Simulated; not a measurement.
**MgH2 (model cell, started as CdI2 type): relaxing the cell for a phonon run**

Aim: bring MgH2 (model cell, started as CdI2 type) to small forces and stress, as phonons need.

Main program and level: unnamed code; DFT PBEsol, scalar-relativistic, plane waves, PAW.

The structure was built from a prototype and need not be the compound's stable phase.

## Step 1: Starting point

Symmetry: P-3m1, No. 164, trigonal system. The conventional cell has a = 3.074 Å, b = 3.074 Å, c = 4.980 Å, α = 90.00°, β = 90.00°, γ = 120.00°. Nearest to Mg lie 6 H at 2.17 Å. Nearest to H lie 3 Mg at 2.17 Å. Farther neighbours are not listed.

## Step 2: Probe on a coarse mesh

First a cheap look: the gap decides the mesh and the occupations, the pressure tells how far the cell has to move.

File input.yaml:

```yaml
crystal:
  lattice:
    - [3.074, 0.0, 0.0]
    - [-1.537, 2.66216, 0.0]
    - [0.0, 0.0, 4.97988]
  atoms:
    - { symbol: Mg, position: [0.0, 0.0, 0.0] }
    - { symbol: H, position: [0.333333, 0.666667, 0.25] }
    - { symbol: H, position: [0.666667, 0.333333, 0.75] }
kpoints:
  mp_grid: { grid: [6, 6, 4] }
hamiltonian:
  xc: pbesol
scf:
  occupations: { method: gaussian, width: 0.1 }
output:
  forces: true
  stress: true
  eigenvalues: true
```

Run with:

```
dft run input.yaml --threads 4 --pin off --max-ram 7168MiB --backend cpu --events-out ev --progress --plain --runs-dir out
```

Numbers of over 12 decimals in the logs are rounded to 6 here.

Output:

```text
[...]
k-point 1: bands = ["-73.8886", "-40.8265", "-40.8101", "-40.8101", "-5.2699", "-2.0370", "5.3748", "11.7490", "12.9776", "14.5871"]
  k-point 2: bands = ["-73.8886", "-40.8265", "-40.8101", "-40.8101", "-4.9816", "-2.7317", "7.6058", "9.5695", "13.2822", "14.3993"]
  k-point 23: bands = ["-73.8849", "-40.8364", "-40.8364", "-40.8209", "-0.5361", "-0.5361", "5.0931", "5.1318", "5.1318", "6.7901"]
[key lines of the parts left out:]
SCF converged after 6 iterations
Free energy (F): -1943.290907 eV
Fermi energy:    1.681570 eV
P = ⅓ Tr σ = -7.0745 GPa (-70.745 kbar)
```

The job ended after 0.27 s (4 threads of Arm Neoverse V2, shared host; peak memory 0.26 GiB; 0.69 s of CPU time).

A gap read on the k-mesh alone can miss the band edges.

This step gave:

```
pressure           : -7.074 GPa
gap on the k-mesh  : 3.574 eV
volume per atom    : 13.58 Å³
direct gap on mesh : 4.120 eV
```

The coarse mesh shows a gap of 3.57 eV and a pressure of -7.1 GPa.

## Step 3: Coarse relaxation

A rough relaxation comes first, because large forces or stress need no tight tolerances yet.

input.yaml: that of step 2 with these lines changed.

```diff
@@ -10,3 +10,3 @@
 kpoints:
-  mp_grid: { grid: [6, 6, 4] }
+  mp_grid: { grid: [9, 9, 4] }
 hamiltonian:
@@ -19 +19,6 @@
   eigenvalues: true
+relax:
+  adjacent_minimum: "off"
+  f_tol: 0.05
+  max_steps: 80
+  cell: { stress_tol: 0.5 }
```

Output:

```text
[...]
Crystal: 3 atoms, lattice volume = 40.753 Å³
Basis set: ecut = 420 eV, 785 PW (Γ), exchange–correlation on 48×48×72 points (8 copies of the dense FFT grid, shifted against one another)
Bands: 10, of which v1, the nominal top of the filled ones, is band 6 counted from 1 (5 counted from 0)
Symmetry: 12 space group operations
[...]
cell:  # Å, volume = 36.8904 Å³
    - [3.002441, 0, -2.931543624773366e-17]
    - [-1.501220, 2.600190, 1.4657718123866824e-17]
    - [-4.749102537436204e-17, 0, 4.725352]
  atoms:
    - { symbol: Mg, position: [0, 0, -1.1611548042501743e-19] }
    - { symbol: H, position: [0.333333, 0.666667, 0.198875] }
    - { symbol: H, position: [0.666667, 0.333333, 0.801125] }
[key lines of the parts left out:]
SCF converged after 3 iterations
Free energy (F): -1943.683620 eV
Fermi energy:    2.389484 eV
P = ⅓ Tr σ = -0.1460 GPa (-1.460 kbar)
```

It took 1.6 s on 4 threads; peak memory 0.29 GiB; 5.2 s of CPU time.

The steps of the relaxation:

| step | energy less that of the first step (eV) | largest force component (eV/Å) | pressure (GPa) | volume (Å³) |
| --- | --- | --- | --- | --- |
| 1 | 0.0000 | 1.0775 | -7.08 | 40.75 |
| 2 | -0.3616 | 0.3108 | -2.68 | 38.34 |
| 3 | -0.3918 | 0.0519 | 0.71 | 36.62 |
| 4 | -0.3937 | 0.0028 | -0.11 | 36.89 |
| 5* | -0.3922 | 0.0028 | -0.15 | 36.89 |

Relaxation steps marked * repeat the geometry before them on a plane-wave basis chosen anew for their cell, so energy and pressure can jump there.

Forces are held to the 12 operations that the run works with; a distortion that breaks them can't arise in this run.

| conventional cell, symmetrised | before | after | change |
| --- | --- | --- | --- |
| a (Å) | 3.074 | 3.002 | -2.3 % |
| b (Å) | 3.074 | 3.002 | -2.3 % |
| c (Å) | 4.980 | 4.725 | -5.1 % |
| volume (Å³/atom) | 13.58 | 12.30 | -9.5 % |

The atoms that moved most (Å, as changes of fractional coordinates times the final cell):

| atom | dx | dy | dz | length |
| --- | --- | --- | --- | --- |
| H2 | 0.000 | 0.000 | -0.242 | 0.242 |
| H3 | 0.000 | 0.000 | 0.242 | 0.242 |

Final coordinates:

```xyz
3
Lattice="3.0024 0.0000 0.0000 -1.5012 2.6002 0.0000 0.0000 0.0000 4.7254" Properties=species:S:1:pos:R:3 pbc="T T T"
Mg    0.0000    0.0000    0.0000
H     0.0000    1.7335    0.9398
H     1.5012    0.8667    3.7856
```

Numbers from this step:

```
pressure           : -0.1460 GPa
gap on the k-mesh  : 4.127 eV
volume per atom    : 12.30 Å³
direct gap on mesh : 4.784 eV
```

In this step the volume went from 13.58 to 12.30 Å³/atom.

## Step 4: Relaxation

The cell and atoms are relaxed, since residual forces and stress would shift the frequencies.

input.yaml, the sections that differ from step 3:

```yaml
crystal:
  lattice:
    - [3.0024406829, 0.0, 0.0]
    - [-1.5012203414, 2.6001899047, 0.0]
    - [0.0, 0.0, 4.7253521794]
  atoms:
    - { symbol: Mg, position: [0.0, 0.0, 0.0] }
    - { symbol: H, position: [0.3333333333, 0.6666666667, 0.1988753094] }
    - { symbol: H, position: [0.6666666667, 0.3333333333, 0.8011246906] }
scf:
  occupations: { method: gaussian, width: 0.02 }
relax:
  adjacent_minimum: "off"
  f_tol: 0.005
  max_steps: 80
  cell: { stress_tol: 0.05 }
# kpoints, hamiltonian, output: as in step 3
```

Output:

```text
[...]
Crystal: 3 atoms, lattice volume = 36.890 Å³
Basis set: ecut = 420 eV, 711 PW (Γ), exchange–correlation on 48×48×64 points (8 copies of the dense FFT grid, shifted against one another)
Bands: 10, of which v1, the nominal top of the filled ones, is band 6 counted from 1 (5 counted from 0)
[... 1 set-up line as in the run before ...]
[...]
k-points: 43 of 324
[...]
SCF iter   1: F=—  HF=-1943.686589 eV  |F-HF|=—  |Δ(HF+E_count)|=         —  Δρ=5.87e-3  dr2=8.90e-3  ethr=1.77e-3  ⟨swp⟩=6.0  Hψ=2892  notcnv=0
[...]
SCF iter   6: F=-1943.683620 eV  HF=-1943.683620 eV  |F-HF|=3.85e-8  |Δ(HF+E_count)|=   6.20e-9  Δρ=8.23e-6  dr2=6.03e-8  ethr=8.33e-10  ⟨swp⟩=5.0  Hψ=1863  notcnv=0
SCF 1 converged in 6 iterations: F = -1943.683620 eV  dr2 = 6.03e-8
[...]
relax step   1: F+E_penalty+E_count = -1943.68362008 eV  Δ(F+E_penalty+E_count) = +0.000e0 eV  max|allowed force component| = 2.962e-3 eV/Å  Δτ_max = 0.0000 Å  P = -0.146 GPa  Ω = 36.890 Å³  (6 SCF iters, dr2 threshold 1.00e-7 eV, accepted)
Crystal: 3 atoms, lattice volume = 36.631 Å³
Basis set: ecut = 420 eV, 699 PW (Γ), exchange–correlation on 48×48×64 points (8 copies of the dense FFT grid, shifted against one another)
[...]
SCF iter   4: F=-1943.684287 eV  HF=-1943.684287 eV  |F-HF|=3.34e-9  |Δ(HF+E_count)|=   3.07e-7  Δρ=4.21e-6  dr2=7.14e-9  ethr=2.50e-9  ⟨swp⟩=5.0  Hψ=1930  notcnv=0
SCF 2 converged in 4 iterations: F = -1943.684287 eV  dr2 = 7.14e-9
relax step   2: F+E_penalty+E_count = -1943.68428747 eV  Δ(F+E_penalty+E_count) = -6.674e-4 eV  max|allowed force component| = 3.568e-3 eV/Å  Δτ_max = 0.0050 Å  P = -0.097 GPa  Ω = 36.631 Å³  energy of the carried Pulay correction = +1.454e-4 eV  (4 SCF iters, dr2 threshold 3.00e-7 eV, accepted)
Crystal: 3 atoms, lattice volume = 34.729 Å³
Basis set: ecut = 420 eV, 651 PW (Γ), exchange–correlation on 48×48×64 points (8 copies of the dense FFT grid, shifted against one another)
[...]
SCF iter   5: F=-1943.687820 eV  HF=-1943.687820 eV  |F-HF|=9.37e-9  |Δ(HF+E_count)|=   4.02e-7  Δρ=5.02e-6  dr2=3.84e-9  ethr=1.76e-9  ⟨swp⟩=5.2  Hψ=1942  notcnv=0
SCF 3 converged in 5 iterations: F = -1943.687820 eV  dr2 = 3.84e-9
relax step   3: F+E_penalty+E_count = -1943.68782004 eV  Δ(F+E_penalty+E_count) = -3.533e-3 eV  max|allowed force component| = 1.151e-3 eV/Å  Δτ_max = 0.0512 Å  P = +0.104 GPa  Ω = 34.729 Å³  energy of the carried Pulay correction = +1.238e-3 eV  (5 SCF iters, dr2 threshold 2.12e-7 eV, accepted)
[...]
relax step   4: F+E_penalty+E_count = -1943.68820211 eV  Δ(F+E_penalty+E_count) = -3.821e-4 eV  max|allowed force component| = 8.347e-3 eV/Å  Δτ_max = 0.0134 Å  P = +0.051 GPa  Ω = 34.217 Å³  energy of the carried Pulay correction = +1.547e-3 eV  (4 SCF iters, dr2 threshold 1.00e-7 eV, accepted)
[...]
relax step   5: F+E_penalty+E_count = -1943.68810390 eV  Δ(F+E_penalty+E_count) = +9.821e-5 eV  max|allowed force component| = 1.311e-3 eV/Å  Δτ_max = 0.0070 Å  P = -0.002 GPa  Ω = 34.526 Å³  energy of the carried Pulay correction = +1.362e-3 eV  (4 SCF iters, dr2 threshold 5.51e-8 eV, accepted)
[...]
relax step   6: F+E_penalty+E_count = -1943.68716022 eV  Δ(F+E_penalty+E_count) = +9.437e-4 eV  max|allowed force component| = 1.176e-3 eV/Å  Δτ_max = 0.0000 Å  P = -0.029 GPa  Ω = 34.526 Å³  stress off target by 5.18e-2 GPa  SCF on the basis re-selected at this cell (its energy is not comparable with the rows above)  (4 SCF iters)
[...]
relax step   7: F+E_penalty+E_count = -1943.68734202 eV  Δ(F+E_penalty+E_count) = -1.818e-4 eV  max|allowed force component| = 2.335e-4 eV/Å  Δτ_max = 0.0071 Å  P = +0.012 GPa  Ω = 34.279 Å³  energy of the carried Pulay correction = +1.367e-4 eV  (5 SCF iters, dr2 threshold 6.70e-9 eV, accepted)
[...]
SCF iter   1: F=—  HF=-1943.687197 eV  |F-HF|=—  |Δ(HF+E_count)|=         —  Δρ=2.00e-5  dr2=1.33e-8  ethr=4.49e-7  ⟨swp⟩=3.0  Hψ=3990  notcnv=0
eigensolver tolerance schedule: the retry pair's looser diagonalisation over-reported the residual by 4060.92 of it (diagonalisation noise at 1.43 of the residual, at the tolerance the schedule requests for it); recorded, not acted on — ethr = c·dr2/N_el stays at c = 1.0e-1
[...]
SCF iter   2: F=—  HF=-1943.687200 eV  |F-HF|=—  |Δ(HF+E_count)|=   2.99e-6  Δρ=1.02e-5  dr2=3.39e-9  ethr=1.11e-10  ⟨swp⟩=2.1  Hψ=653  notcnv=0
[...]
SCF iter   4: F=-1943.687200 eV  HF=-1943.687200 eV  |F-HF|=1.36e-12  |Δ(HF+E_count)|=  7.30e-11  Δρ=2.79e-7  dr2=1.64e-11  ethr=1.00e-12  ⟨swp⟩=4.0  Hψ=1929  notcnv=0
SCF 8 converged in 4 iterations: F = -1943.687200 eV  dr2 = 1.64e-11
relax step   8: F+E_penalty+E_count = -1943.68720049 eV  Δ(F+E_penalty+E_count) = +1.415e-4 eV  max|allowed force component| = 1.948e-4 eV/Å  Δτ_max = 0.0000 Å  P = +0.010 GPa  Ω = 34.279 Å³  stress off target by 1.89e-2 GPa  SCF on the basis re-selected at this cell (its energy is not comparable with the rows above)  (4 SCF iters)
[...]
SCF converged after 4 iterations
Free energy (F): -1943.687200 eV
[...]
Internal energy: -1943.687200 eV  (E = F + TS)
E sigma→0 (E₀):  -1943.687200 eV
Fermi energy:    2.930561 eV
[...]
--- Forces (eV/Å), atoms counted from 1 ---
  atom   1  Mg     0.00000000    -0.00000000     0.00000000
  atom   2  H      0.00000000    -0.00000000    -0.00019477
  atom   3  H      0.00000000     0.00000000     0.00019477
  max |Σ_I F_I| component: 2.89e-19 eV/Å
--- Stress (GPa, compression-positive) ---
        0.018884       0.000000      -0.000000
        0.000000       0.018884       0.000000
       -0.000000       0.000000      -0.006450
  P = ⅓ Tr σ = 0.0104 GPa (0.104 kbar)
--- Band table (eV; the first three rows and the last of 43) ---
[...]
--- Relaxed structure (6 steps of the walk, 6 accepted, 2 SCFs on fresh bases) ---
[...]
cell:  # Å, volume = 34.2791 Å³
    - [3.001793, -2.8861392106858035e-11, 7.844566325035533e-18]
    - [-1.500897, 2.599629, 7.844566324774386e-18]
    - [1.2346068580980388e-17, 2.1384018055038406e-17, 4.392761]
  atoms:
    - { symbol: Mg, position: [0, 0, 0] }
    - { symbol: H, position: [0.333333, 0.666667, 0.213632] }
    - { symbol: H, position: [0.666667, 0.333333, 0.786368] }
```

The job ended after 2.4 s (4 threads; peak memory 0.29 GiB; 7.6 s of CPU time).

Relaxation path:

| step | energy less that of the first step (eV) | largest force component (eV/Å) | pressure (GPa) | volume (Å³) |
| --- | --- | --- | --- | --- |
| 1 | 0.0000 | 0.0030 | -0.15 | 36.89 |
| 2 | -0.0007 | 0.0036 | -0.10 | 36.63 |
| 3 | -0.0042 | 0.0012 | 0.10 | 34.73 |
| 4 | -0.0046 | 0.0083 | 0.05 | 34.22 |
| 5 | -0.0045 | 0.0013 | 0.00 | 34.53 |
| 6* | -0.0035 | 0.0012 | -0.03 | 34.53 |
| 7 | -0.0037 | 0.0002 | 0.01 | 34.28 |
| 8* | -0.0036 | 0.0002 | 0.01 | 34.28 |

Relaxation steps marked * repeat the geometry before them on a plane-wave basis chosen anew for their cell, so energy and pressure can jump there.

The run keeps the 12 symmetry operations that it works with, so distortions that break them were not tested.

| conventional cell, symmetrised | before | after | change |
| --- | --- | --- | --- |
| a (Å) | 3.002 | 3.002 | -0.0 % |
| b (Å) | 3.002 | 3.002 | -0.0 % |
| c (Å) | 4.725 | 4.393 | -7.0 % |
| volume (Å³/atom) | 12.30 | 11.43 | -7.1 % |

The atoms that moved most (Å, as changes of fractional coordinates times the final cell):

| atom | dx | dy | dz | length |
| --- | --- | --- | --- | --- |
| H3 | 0.000 | 0.000 | -0.065 | 0.065 |
| H2 | 0.000 | 0.000 | 0.065 | 0.065 |

Final coordinates:

```xyz
3
Lattice="3.0018 0.0000 0.0000 -1.5009 2.5996 0.0000 0.0000 0.0000 4.3928" Properties=species:S:1:pos:R:3 pbc="T T T"
Mg    0.0000    0.0000    0.0000
H     0.0000    1.7331    0.9384
H     1.5009    0.8665    3.4543
```

Numbers from this step:

```yaml
pressure: 0.01044 GPa
gap_on_the_k_mesh: 3.916 eV
volume_per_atom: 11.43 Å³
direct_gap_on_mesh: 4.718 eV
```

In this step the volume went from 12.30 to 11.43 Å³/atom.

## Step 5: Tight relaxation

Phonons need a cell at rest on their own settings, so the relaxation is repeated with tight tolerances on forces and stress on the k mesh and occupations of the first response run.

input.yaml, the sections that differ from step 4:

```yaml
crystal:
  lattice:
    - [3.0017930929, 0.0, 0.0]
    - [-1.5008965464, 2.5996290753, 0.0]
    - [0.0, 0.0, 4.3927608814]
  atoms:
    - { symbol: Mg, position: [0.0, 0.0, 0.0] }
    - { symbol: H, position: [0.3333333333, 0.6666666667, 0.2136323592] }
    - { symbol: H, position: [0.6666666667, 0.3333333333, 0.7863676408] }
scf:
  occupations: { method: fixed }
relax:
  adjacent_minimum: "off"
  f_tol: 0.001
  max_steps: 60
  cell: { stress_tol: 0.01 }
# kpoints, hamiltonian, output: as in step 4
```

Output:

```text
[...]
Crystal: 3 atoms, lattice volume = 34.279 Å³
Basis set: ecut = 420 eV, 651 PW (Γ), exchange–correlation on 48×48×60 points (8 copies of the dense FFT grid, shifted against one another)
Bands: 10, of which v1, the nominal top of the filled ones, is band 6 counted from 1 (5 counted from 0)
[... 1 set-up line as in the run before ...]
[...]
k-points: 43 of 324
[...]
--- Band table (eV; the first three rows and the last of 43) ---
[...]
--- Relaxed structure (3 steps of the walk, 3 accepted, 1 SCFs on fresh bases) ---
[...]
cell:  # Å, volume = 34.2861 Å³
    - [3.002283, -2.8872062078743992e-11, 0]
    - [-1.501141, 2.600053, 0]
    - [0, 0, 4.392221]
  atoms:
    - { symbol: Mg, position: [0, 0, 0] }
    - { symbol: H, position: [0.333333, 0.666667, 0.213613] }
    - { symbol: H, position: [0.666667, 0.333333, 0.786387] }
[key lines of the parts left out:]
SCF converged after 5 iterations
Free energy (F): -1943.687197 eV
Fermi energy:    0.972615 eV
P = ⅓ Tr σ = -0.0034 GPa (-0.034 kbar)
```

It took 1.1 s on 4 threads; peak memory 0.28 GiB; 3.5 s of CPU time.

Little changed from the start: no atom moved by 0.005 Å and no cell edge by 0.1 %.

This step gave:

| Property | Result |
| --- | --- |
| pressure | -0.003359 GPa |
| gap on the k-mesh | 3.915 eV |

The largest force component left is 0.060 meV/Å and the pressure is -0.003 GPa, within the tolerances set. The cell now holds 11.43 Å³/atom.

## Step 6: Results

| Property | Result |
| --- | --- |
| space group after relaxation (within 0.01 Å) | P-3m1 |
| lattice constant a | 3.002 Å |
| lattice constant b | 3.002 Å |
| lattice constant c | 4.392 Å |
| volume per atom | 11.4 Å³ |
| gap on the k-mesh | 3.91 eV |

In words: The largest force component left is 0.060 meV/Å and the pressure is -0.003 GPa, within the tolerances set. The cell now holds 11.43 Å³/atom. The relaxation keeps the symmetry of its start, so it says nothing on stability against lower symmetry. The starting cell was built on a prototype and not taken from a measurement, so the phase need not exist.

[Logs are printed without paths, hosts, clocks, repeated set-up lines and the standing remarks that a program may print on its own settings, such as how far it seeks lower states.]

[Hosts, paths, dates, database ids (printed as entryN), source tags and the programs' standing remarks are cut or masked in the printed files.]
